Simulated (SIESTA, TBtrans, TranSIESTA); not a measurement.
# Transport through 11 atomic layers of CdS(001), S-terminated, between Au(100) leads (relaxed at zero bias, lead layers held), part 3 of 4

Which level of theory is enough for the transmission of 11 atomic layers of CdS(001), S-terminated, between Au(100) leads (relaxed at zero bias, lead layers held)? The current runs along the third cell vector; the first and last atoms are layers of the leads.

SIESTA 5.4.2, TranSIESTA 5.4.2 and TBtrans 5.4.2; PBE, numerical atomic orbitals (DZP), PseudoDojo norm-conserving files converted to PSML; other levels are named step by step (the session's first sound run).

So far. Step 3 (One principal layer of the lead): SIESTA lists orbital radii in bohr. The longest on the lead's atoms, 6.13 bohr, is 3.24 Å, so two such orbitals overlap up to 6.49 Å; the nearest atoms of layers two apart are 10.63 Å apart. The projectors of the pseudopotentials let the Hamiltonian reach a little farther than the overlap. Step 4 (The junction at zero bias): The open region is not held to a fixed charge; it ends 0.066 electron over neutrality, which can shift levels.

### Step 5. Transmission at zero bias

This step: PBE, numerical atomic orbitals (DZP), PseudoDojo norm-conserving files converted to PSML; open system by non-equilibrium Green functions (TBtrans 5.4.2).

With the Hamiltonian fixed, the transmission follows on an energy grid along the real axis; no further self-consistency is needed.

The input, TBT.fdf:

```
TS.Voltage 0 eV
%block TBT.k
  12 0 0 0.0
  0 12 0 0.0
  0 0 1 0.0
%endblock TBT.k
%block TBT.Contour.line
  from -0.62 eV to 0.62 eV
  delta 0.04 eV
  method mid-rule
%endblock TBT.Contour.line
TBT.T.Bulk true
TBT.DOS.Gf true
TBT.T.Eig 0
TBT.Elecs.Eta 0.0001 eV
%include DEV.fdf
```

Command:

```
OMP_NUM_THREADS=1 mpirun -n 4 tbtrans TBT.fdf > dzp.tbt0.out
```

What it wrote:

```text
[set-up: chosen lines alone; mixer, timer, moment and ruler lines and repeats of a warning are left out throughout]
                           *  WELCOME TO TBtrans  *
reinit: Reading from file TBT.fdf
reinit: System Label: DEV
tbt: Number of transport k-points = 74
tbt: Electronic temperature (reference)             =  300.0000 K
tbt: No applied bias
tbt:           >> Electrodes <<
tbt: >> Left
tbt:   Chemical shift                               =    0.000000 eV
tbt:   Electronic temperature                       =  300.000000 K
tbt:   Electrode self-energy imaginary Eta          =  0.1000E-03 eV
tbt: >> Right
tbt:   Chemical shift                               =    0.000000 eV
tbt:   Electronic temperature                       =  300.000000 K
tbt:   Electrode self-energy imaginary Eta          =  0.1000E-03 eV
ts:              >> TBtrans contour <<
 Left principal cell is perfect!
 Right principal cell is perfect!
Region (21): [A]-device
  [ 9 -- 29 ]
  [ 1 -- 8 ]
  [ 9 -- 14 ]
  [ 30 -- 37 ]
  [ 23 -- 29 ]
Region (5): [TRI] device region
tbt: [memory] sum of electrode and sparse: 9.573 MB
tbt: Estimated file size of DEV.TBT.nc: 5.872 MB
[...]
Currents (ensure entire Fermi function window):
Left -> Right, V [V] / I [A]:  0.00000     V /  0.00000     A
Left -> Right, V [V] / P [W]:  0.00000     V /  0.00000     W
```

Wall time 3.3 min (4 MPI ranks of Arm Neoverse V2, shared host); peak memory 0.22 GiB.

This step gave:

| Property | Result |
| --- | --- |
| transmission at the Fermi level | 0.002457 |
| open channels of the lead | 1.923 |
| conductance | 0.002485 G₀ |
| conductance per area | 1.11e12 S/m² |
| thermopower | -15.61 μV/K |

One spin. The transmission by energy, zero at the Fermi level:

energy (eV), transmission and a bar:
```
   -0.600     0.0018 
   -0.560     0.0018 
   -0.520     0.0017 
   -0.480     0.0016 
   -0.440     0.0016 
   -0.400     0.0016 
   -0.360     0.0016 
   -0.320     0.0016 
   -0.280     0.0017 
   -0.240     0.0017 
   -0.200     0.0018 
   -0.160     0.0019 
   -0.120     0.0020 #
   -0.080     0.0021 #
   -0.040     0.0023 #
    0.000     0.0025 #
    0.040     0.0027 ##
    0.080     0.0030 ##
    0.120     0.0033 ###
    0.160     0.0037 ###
    0.200     0.0041 ####
    0.240     0.0047 #####
    0.280     0.0054 ######
    0.320     0.0063 #######
    0.360     0.0074 #########
    0.400     0.0087 ###########
    0.440     0.0104 #############
    0.480     0.0124 ################
    0.520     0.0148 ####################
    0.560     0.0178 #########################
    0.600     0.0214 ##############################
```

At the mean Fermi level; k in fractions of b1, b2. Transmission by k, the first 40 of 74 rows:

| k1 | k2 | weight | t |
| --- | --- | --- | --- |
| -0.4167 | 0 | 0.01389 | 0.001214 |
| -0.3333 | 0 | 0.01389 | 0.001193 |
| -0.25 | 0 | 0.01389 | 0.001561 |
| -0.1667 | 0 | 0.01389 | 0.001182 |
| -0.08333 | 0 | 0.01389 | 0.03207 |
| 0 | 0 | 0.006944 | 0.1739 |
| 0.5 | 0 | 0.006944 | 0.001467 |
| -0.4167 | 0.08333 | 0.01389 | 3.57e-4 |
| -0.3333 | 0.08333 | 0.01389 | 3.25e-4 |
| -0.25 | 0.08333 | 0.01389 | 4.84e-4 |
| -0.1667 | 0.08333 | 0.01389 | 9.27e-5 |
| -0.08333 | 0.08333 | 0.01389 | 0.004112 |
| 0 | 0.08333 | 0.01389 | 0.03175 |
| 0.08333 | 0.08333 | 0.01389 | 0.004112 |
| 0.1667 | 0.08333 | 0.01389 | 9.27e-5 |
| 0.25 | 0.08333 | 0.01389 | 4.84e-4 |
| 0.3333 | 0.08333 | 0.01389 | 3.25e-4 |
| 0.4167 | 0.08333 | 0.01389 | 3.57e-4 |
| 0.5 | 0.08333 | 0.01389 | 3.84e-4 |
| -0.4167 | 0.1667 | 0.01389 | 3.91e-6 |
| -0.3333 | 0.1667 | 0.01389 | 5.60e-6 |
| -0.25 | 0.1667 | 0.01389 | 1.03e-5 |
| -0.1667 | 0.1667 | 0.01389 | 1.45e-5 |
| -0.08333 | 0.1667 | 0.01389 | 9.56e-5 |
| 0 | 0.1667 | 0.01389 | 0.001333 |
| 0.08333 | 0.1667 | 0.01389 | 9.56e-5 |
| 0.1667 | 0.1667 | 0.01389 | 1.45e-5 |
| 0.25 | 0.1667 | 0.01389 | 1.03e-5 |
| 0.3333 | 0.1667 | 0.01389 | 5.60e-6 |
| 0.4167 | 0.1667 | 0.01389 | 3.91e-6 |
| 0.5 | 0.1667 | 0.01389 | 2.07e-6 |
| -0.4167 | 0.25 | 0.01389 | 1.25e-6 |
| -0.3333 | 0.25 | 0.01389 | 1.15e-6 |
| -0.25 | 0.25 | 0.01389 | 6.04e-7 |
| -0.1667 | 0.25 | 0.01389 | 1.08e-5 |
| -0.08333 | 0.25 | 0.01389 | 4.80e-4 |
| 0 | 0.25 | 0.01389 | 0.001541 |
| 0.08333 | 0.25 | 0.01389 | 4.80e-4 |
| 0.1667 | 0.25 | 0.01389 | 1.08e-5 |
| 0.25 | 0.25 | 0.01389 | 6.04e-7 |

Mulliken DOS an atom, one spin over height of the atomic layer and energy from the Fermi level.

Ten even steps from '_' (0.002 states/eV) to '@' (0.501 states/eV), each cell a mean:
```
::::..__________________..::::::
::::..__________________..::::::
::::..__________________..::::::
::::..__________________..::--==
::::..__________________..::::--
::::..__________________..::::::
::::..__________________..::::::
::::..__________________..::::::
::::..__________________..::::::
::::..__________________..::::::
--::::__________________::::::::
--::::__________________::::::::
::::::__________________::::::::
::::::__________________::::::::
::::::__________________::::::--
::::::__________________::::::--
::::::__________________::::::::
::::::__________________::::::::
::::::__________________::::::::
::::--__________________--::::::
::==##__________________##==::::
::==##__________________@@++::::
```
Columns: height of the atomic layer (Å) from 9.31 to 33.4 (not evenly spaced); rows upwards: energy from the Fermi level (eV) from -0.6 to 0.6.

One spin. Open channels of the lead against energy, zero at the Fermi level:

energy (eV), open channels of the lead and a bar from the least value:
```
   -0.600       1.70 
   -0.560       1.70 
   -0.480       1.76 ######
   -0.440       1.78 #########
   -0.360       1.78 #########
   -0.320       1.76 ######
   -0.240       1.81 ############
   -0.200       1.81 ############
   -0.160       1.81 ############
   -0.080       1.92 ########################
   -0.040       1.92 ########################
    0.000       1.92 ########################
    0.040       1.92 ########################
    0.080       1.87 ##################
    0.160       1.92 ########################
    0.200       1.92 ########################
    0.240       1.92 ########################
    0.320       1.98 ##############################
    0.360       1.98 ##############################
    0.440       1.98 ##############################
    0.480       1.92 ########################
    0.560       1.98 ##############################
    0.600       1.98 ##############################
```

One spin; device region. Table of density of states, device by energy, zero at the Fermi level; read off at these points:

| energy (eV) | density of states, device (states/eV) |
| --- | --- |
| -0.600 | 2.78 |
| -0.560 | 3.11 |
| -0.520 | 2.16 |
| -0.480 | 1.79 |
| -0.440 | 1.71 |
| -0.400 | 1.66 |
| -0.360 | 1.64 |
| -0.320 | 1.64 |
| -0.280 | 1.61 |
| -0.240 | 1.91 |
| -0.200 | 1.78 |
| -0.160 | 1.69 |
| -0.120 | 1.65 |
| -0.080 | 1.68 |
| -0.040 | 1.71 |
| 0.000 | 1.75 |
| 0.040 | 1.82 |
| 0.080 | 1.57 |
| 0.120 | 1.55 |
| 0.160 | 1.55 |
| 0.200 | 1.56 |
| 0.240 | 1.56 |
| 0.280 | 1.56 |
| 0.320 | 1.63 |
| 0.360 | 1.71 |
| 0.400 | 1.80 |
| 0.440 | 1.93 |
| 0.480 | 1.55 |
| 0.520 | 1.57 |
| 0.560 | 1.60 |
| 0.600 | 1.64 |

The conductance is 0.00248 G0. The thermopower is negative, since T(E) rises through the Fermi level. A single transverse k-point gives 49 % of T at the Fermi level, so the value hangs on the mesh. By hand: With G0 = 2e²/h = 77.48 µS, G = 0.00248 × 77.48 µS = 0.193 µS, a resistance of 5.19 MΩ a cell. Mott's formula S = −(π²k²T/3e) d ln T/dE has the factor 7.33 µV/K × eV at 300 K; T(−0.05 eV) = 0.002231 and T(+0.05 eV) = 0.002749 give a slope of 2.09 per eV and S ≈ -15.3 µV/K, against -15.6 from the full integral. Per area that is a resistance of 0.903 Ω µm². The largest transmission lies at normal incidence, 0.17.

### Step 6. The junction at zero bias, case periodic cell

This step: PBE, numerical atomic orbitals (DZP), PseudoDojo norm-conserving files converted to PSML; periodic run of the junction (SIESTA 5.4.2).

Changed here: periodic cell. A periodic run needs no contour and no self-energies in its cycle; at zero bias it agrees with the open one where the leads screen well.

The input, DEV.fdf:

```
SystemLabel DEV
NumberOfAtoms 37
NumberOfSpecies 3
%block ChemicalSpeciesLabel
  1 79 Au
  2 16 S
  3 48 Cd
%endblock ChemicalSpeciesLabel
LatticeConstant 1.0 Ang
%block LatticeVectors
  4.170000 0.000000 0.000000
  0.000000 4.170000 0.000000
  0.000000 0.000000 42.688548
%endblock LatticeVectors
AtomicCoordinatesFormat Ang
%block AtomicCoordinatesAndAtomicSpecies
  0.000000 0.000000 1.042500 1
  2.085000 2.085000 1.042500 1
  2.085000 0.000000 3.127500 1
  0.000000 2.085000 3.127500 1
  0.000000 0.000000 5.212500 1
  2.085000 2.085000 5.212500 1
  2.085000 0.000000 7.297500 1
  0.000000 2.085000 7.297500 1
  0.000000 -0.000000 9.315705 1
  2.085000 2.085000 9.306811 1
  2.085000 0.000000 11.224932 1
  0.000000 2.085000 11.410856 1
  0.000000 0.000000 13.040058 2
  2.085000 -0.000000 14.509921 3
  2.085000 2.085000 15.948758 2
  0.000000 2.085000 17.394057 3
  0.000000 0.000000 18.842870 2
  2.085000 0.000000 20.302286 3
  2.085000 2.085000 21.761109 2
  -0.000000 2.085000 23.210321 3
  -0.000000 -0.000000 24.655261 2
  2.085000 0.000000 26.098047 3
  2.085000 2.085000 27.572979 2
  2.085000 0.000000 29.407642 1
  0.000000 2.085000 29.213311 1
  -0.000000 0.000000 31.347701 1
  2.085000 2.085000 31.335503 1
  2.085000 -0.000000 33.365345 1
  -0.000000 2.085000 33.369387 1
  0.000000 0.000000 35.391048 1
  2.085000 2.085000 35.391048 1
  2.085000 0.000000 37.476048 1
  0.000000 2.085000 37.476048 1
  0.000000 0.000000 39.561048 1
  2.085000 2.085000 39.561048 1
  2.085000 0.000000 41.646048 1
  0.000000 2.085000 41.646048 1
%endblock AtomicCoordinatesAndAtomicSpecies
XC.Functional GGA
XC.Authors PBE
PAO.BasisSize DZP
PAO.EnergyShift 0.01 Ry
PAO.SplitNorm 0.15
Mesh.Cutoff 300 Ry
ElectronicTemperature 300 K
Spin non-polarized
MaxSCFIterations 200
SCF.MustConverge true
SCF.DM.Tolerance 0.0001
SCF.H.Tolerance 0.001 eV
SCF.Mixer.Method Pulay
SCF.Mixer.Weight 0.05
SCF.Mixer.History 10
WriteMullikenPop 1
%block kgrid.MonkhorstPack
  6 0 0 0.0
  0 6 0 0.0
  0 0 2 0.0
%endblock kgrid.MonkhorstPack
%block TS.Elecs
  Left
  Right
%endblock TS.Elecs
%block TS.Elec.Left
  HS ELEC.TSHS
  DM-init bulk
  chemical-potential Left
  semi-inf-direction -A3
  electrode-position 1
  bulk true
  Eta 0.0001 eV
  Out-of-core true
  tbt.Out-of-core false
%endblock TS.Elec.Left
%block TS.Elec.Right
  HS ELEC.TSHS
  DM-init bulk
  chemical-potential Right
  semi-inf-direction +A3
  electrode-position end -1
  bulk true
  Eta 0.0001 eV
  Out-of-core true
  tbt.Out-of-core false
%endblock TS.Elec.Right
%block TS.ChemPots
  Left
  Right
%endblock TS.ChemPots
%block TS.ChemPot.Left
  mu V/2
  contour.eq
    begin
      C-Left
      T-Left
    end
%endblock TS.ChemPot.Left
%block TS.Contour.C-Left
  part circle
  from -130.0 eV + V/2 to -10 kT + V/2
  points 40
  method g-legendre
%endblock TS.Contour.C-Left
%block TS.Contour.T-Left
  part tail
  from prev to inf
  points 10
  method g-fermi
%endblock TS.Contour.T-Left
%block TS.ChemPot.Right
  mu -V/2
  contour.eq
    begin
      C-Right
      T-Right
    end
%endblock TS.ChemPot.Right
%block TS.Contour.C-Right
  part circle
  from -130.0 eV - V/2 to -10 kT - V/2
  points 40
  method g-legendre
%endblock TS.Contour.C-Right
%block TS.Contour.T-Right
  part tail
  from prev to inf
  points 10
  method g-fermi
%endblock TS.Contour.T-Right
TS.Elecs.Neglect.Principal true
TS.Contours.Eq.Pole 2.5 eV
%block TS.Contours.nEq
  neq
%endblock TS.Contours.nEq
%block TS.Contour.nEq.neq
  part line
  from -|V|/2 - 5 kT to |V|/2 + 5 kT
  delta 0.02 eV
  method mid-rule
%endblock TS.Contour.nEq.neq
Diag.ParallelOverK true
SaveElectrostaticPotential true
DM.UseSaveDM true
SolutionMethod diagon
TS.HS.Save true
```

Command:

```
OMP_NUM_THREADS=1 mpirun -n 4 siesta DEV.fdf > periodic.scf0.out
```

What it wrote:

```text
[...]
initatomlists: Number of atoms, orbitals, and projectors:     37   667   848
siesta: k-grid: Number of k-points = 46
Attempting to read DM from file... Failed...
InitMesh: MESH = 48 x 48 x 450 = 1036800
[...]
iscf     Eharris(eV)        E_KS(eV)     FreeEng(eV)     dDmax    Ef(eV) dHmax(eV)
[...]
scf:   24  -130470.560379  -130470.560377  -130470.585403  0.000042 -2.134327  0.002115
   scf:   25  -130470.560378  -130470.560378  -130470.585403  0.000020 -2.134497  0.002179
   scf:   26  -130470.560380  -130470.560379  -130470.585404  0.000033 -2.134625  0.001691
   scf:   27  -130470.560388  -130470.560384  -130470.585406  0.000078 -2.134601  0.000499
[...]
SCF Convergence by DM+H criterion
max |DM_out - DM_in|         :     0.0000776120
max |H_out - H_in|      (eV) :     0.0004992639
SCF cycle converged after 27 iterations
siesta:         Total = -130470.560384
siesta:         Fermi =      -2.134601
Job completed
```

Elapsed: 6.8 min, on 4 MPI ranks; peak memory 1.3 GiB.

Counted from each run's Fermi level, the end layer's on-site energies lie 0.015 eV from those of the bulk electrode, a small step on average.

### Step 7. T(E) at 0 V, case periodic cell

This step: PBE, numerical atomic orbitals (DZP), PseudoDojo norm-conserving files converted to PSML; Hamiltonian of the periodic cell between leads' self-energies (TBtrans 5.4.2).

TBT.fdf: that of step 5 with these lines changed.

```diff
@@ -1,2 +1,3 @@
 TS.Voltage 0 eV
+TBT.HS DEV.TSHS
 %block TBT.k
```

Command:

```
OMP_NUM_THREADS=1 mpirun -n 4 tbtrans TBT.fdf > periodic.tbt0.out
```

What it wrote:

```text
[set-up: chosen lines alone; mixer, timer, moment and ruler lines and repeats of a warning are left out throughout]
                           *  WELCOME TO TBtrans  *
reinit: Reading from file TBT.fdf
reinit: System Label: DEV
tbt: Number of transport k-points = 74
tbt: Electronic temperature (reference)             =  300.0000 K
tbt: No applied bias
tbt:           >> Electrodes <<
tbt: >> Left
tbt:   Chemical shift                               =    0.000000 eV
tbt:   Electronic temperature                       =  300.000000 K
[...]
tbt:   Electronic temperature                       =  300.000000 K
tbt:   Electrode self-energy imaginary Eta          =  0.1000E-03 eV
ts:              >> TBtrans contour <<
 Left principal cell is perfect!
 Right principal cell is perfect!
Region (21): [A]-device
  [ 9 -- 29 ]
  [ 1 -- 8 ]
  [ 9 -- 14 ]
  [ 30 -- 37 ]
  [ 23 -- 29 ]
Region (5): [TRI] device region
tbt: [memory] sum of electrode and sparse: 9.573 MB
tbt: Estimated file size of DEV.TBT.nc: 5.872 MB
[...]
Currents (ensure entire Fermi function window):
Left -> Right, V [V] / I [A]:  0.00000     V /  0.00000     A
Left -> Right, V [V] / P [W]:  0.00000     V /  0.00000     W
```

Run time: 3.5 min. Hardware: 4 MPI ranks; peak memory 0.22 GiB.

One spin. Table of transmission by energy, zero at the Fermi level:

| energy (eV) | transmission |
| --- | --- |
| -0.600 | 0.00198 |
| -0.560 | 0.00183 |
| -0.480 | 0.00162 |
| -0.440 | 0.00154 |
| -0.360 | 0.00144 |
| -0.320 | 0.00142 |
| -0.240 | 0.00142 |
| -0.200 | 0.00144 |
| -0.160 | 0.00147 |
| -0.080 | 0.00157 |
| -0.040 | 0.00164 |
| 0.000 | 0.00174 |
| 0.040 | 0.00185 |
| 0.080 | 0.00200 |
| 0.160 | 0.00239 |
| 0.200 | 0.00265 |
| 0.240 | 0.00298 |
| 0.320 | 0.00390 |
| 0.360 | 0.00455 |
| 0.440 | 0.00642 |
| 0.480 | 0.00776 |
| 0.560 | 0.0116 |
| 0.600 | 0.0142 |

The conductance is 0.00175 G0, 29 % under that of the case PBE, DZP. The thermopower is negative, since T(E) rises through the Fermi level. A single transverse k-point gives 46 % of T at the Fermi level, so the value hangs on the mesh. By hand: Mott's formula S = −(π²k²T/3e) d ln T/dE has the factor 7.33 µV/K × eV at 300 K; T(−0.05 eV) = 0.001624 and T(+0.05 eV) = 0.001890 give a slope of 1.51 per eV and S ≈ -11.1 µV/K, against -11.4 from the full integral. Per area that is a resistance of 1.28 Ω µm².

### Step 8. Self-consistent junction, 0 V, case basis SZP, periodic cell

This step: PBE, numerical atomic orbitals (SZP), PseudoDojo norm-conserving files converted to PSML; periodic run of the junction (SIESTA 5.4.2).

Changed here: basis SZP, periodic cell. A smaller basis is cheaper as a rule and a larger one more complete; the conductance shows what that is worth. The electrode was run again at this level first.

DEV.fdf: that of step 6 with these lines changed.

```diff
@@ -56,3 +56,3 @@
 XC.Authors PBE
-PAO.BasisSize DZP
+PAO.BasisSize SZP
 PAO.EnergyShift 0.01 Ry
```

Command:

```
OMP_NUM_THREADS=1 mpirun -n 4 siesta DEV.fdf > szp.scf0.out
```

What it wrote:

```text
[...]
initatomlists: Number of atoms, orbitals, and projectors:     37   457   848
siesta: k-grid: Number of k-points = 46
Attempting to read DM from file... Failed...
InitMesh: MESH = 48 x 48 x 450 = 1036800
[...]
iscf     Eharris(eV)        E_KS(eV)     FreeEng(eV)     dDmax    Ef(eV) dHmax(eV)
[...]
scf:   26  -130457.106559  -130457.106558  -130457.129596  0.000058 -2.037785  0.001573
   scf:   27  -130457.106562  -130457.106560  -130457.129597  0.000058 -2.037850  0.001526
   scf:   28  -130457.106562  -130457.106561  -130457.129598  0.000031 -2.037884  0.001194
   scf:   29  -130457.106564  -130457.106562  -130457.129598  0.000019 -2.037946  0.000829
[...]
SCF Convergence by DM+H criterion
max |DM_out - DM_in|         :     0.0000188439
max |H_out - H_in|      (eV) :     0.0008289949
SCF cycle converged after 29 iterations
siesta:         Total = -130457.106562
siesta:         Fermi =      -2.037946
Job completed
```

Run time: 2.7 min. Hardware: 4 MPI ranks; peak memory 1.1 GiB.

Counted from each run's Fermi level, the end layer's on-site energies lie 0.021 eV from those of the bulk electrode, a small step on average. The largest force on an atom between the electrode layers is 0.48 eV/Å.

### Step 9. T(E) at 0 V, case basis SZP, periodic cell

This step: PBE, numerical atomic orbitals (SZP), PseudoDojo norm-conserving files converted to PSML; Hamiltonian of the periodic cell between leads' self-energies (TBtrans 5.4.2).

TBT.fdf is that of step 7.

Command:

```
OMP_NUM_THREADS=1 mpirun -n 4 tbtrans TBT.fdf > szp.tbt0.out
```

What it wrote:

```text
[set-up: chosen lines alone; mixer, timer, moment and ruler lines and repeats of a warning are left out throughout]
                           *  WELCOME TO TBtrans  *
reinit: Reading from file TBT.fdf
reinit: System Label: DEV
tbt: Number of transport k-points = 74
tbt: Electronic temperature (reference)             =  300.0000 K
tbt: No applied bias
tbt:           >> Electrodes <<
tbt: >> Left
tbt:   Chemical shift                               =    0.000000 eV
tbt:   Electronic temperature                       =  300.000000 K
[...]
tbt:   Electronic temperature                       =  300.000000 K
tbt:   Electrode self-energy imaginary Eta          =  0.1000E-03 eV
ts:              >> TBtrans contour <<
 Left principal cell is perfect!
 Right principal cell is perfect!
Region (21): [A]-device
  [ 9 -- 29 ]
  [ 1 -- 8 ]
  [ 9 -- 14 ]
  [ 30 -- 37 ]
  [ 23 -- 29 ]
Region (5): [TRI] device region
tbt: [memory] sum of electrode and sparse: 5.781 MB
tbt: Estimated file size of DEV.TBT.nc: 4.034 MB
[...]
Currents (ensure entire Fermi function window):
Left -> Right, V [V] / I [A]:  0.00000     V /  0.00000     A
Left -> Right, V [V] / P [W]:  0.00000     V /  0.00000     W
```

Run time: 67 s. Hardware: 4 MPI ranks; peak memory 0.2 GiB.

One spin. The transmission by energy, zero at the Fermi level:

| energy (eV) | transmission |
| --- | --- |
| -0.600 | 0.00105 |
| -0.560 | 9.4e-4 |
| -0.520 | 8.7e-4 |
| -0.480 | 8.2e-4 |
| -0.440 | 7.8e-4 |
| -0.400 | 7.6e-4 |
| -0.360 | 7.4e-4 |
| -0.320 | 7.2e-4 |
| -0.280 | 7.1e-4 |
| -0.240 | 7.1e-4 |
| -0.200 | 7.1e-4 |
| -0.160 | 7.2e-4 |
| -0.120 | 7.3e-4 |
| -0.080 | 7.5e-4 |
| -0.040 | 7.7e-4 |
| 0.000 | 8.0e-4 |
| 0.040 | 8.4e-4 |
| 0.080 | 8.8e-4 |
| 0.120 | 9.4e-4 |
| 0.160 | 0.00100 |
| 0.200 | 0.00108 |
| 0.240 | 0.00118 |
| 0.280 | 0.00129 |
| 0.320 | 0.00143 |
| 0.360 | 0.00159 |
| 0.400 | 0.00179 |
| 0.440 | 0.00204 |
| 0.480 | 0.00236 |
| 0.520 | 0.00275 |
| 0.560 | 0.00326 |
| 0.600 | 0.00393 |

The conductance is 8.1e-4 G0, 0.33 times that of the case PBE, DZP. The thermopower is negative, since T(E) rises through the Fermi level. A single transverse k-point gives 43 % of T at the Fermi level, so the value hangs on the mesh. Per area that is a resistance of 2.78 Ω µm².

[end of part 3 of 4]

[Logs are printed without paths, hosts, clocks, repeated set-up lines and the standing remarks that a program may print on its own settings, such as how far it seeks lower states.]

[Hosts, paths, dates, database ids (printed as entryN), source tags and the programs' standing remarks are cut or masked in the printed files.]

[The hand estimate by Mott's formula is printed only where it lies within 25 % of the full integral.]
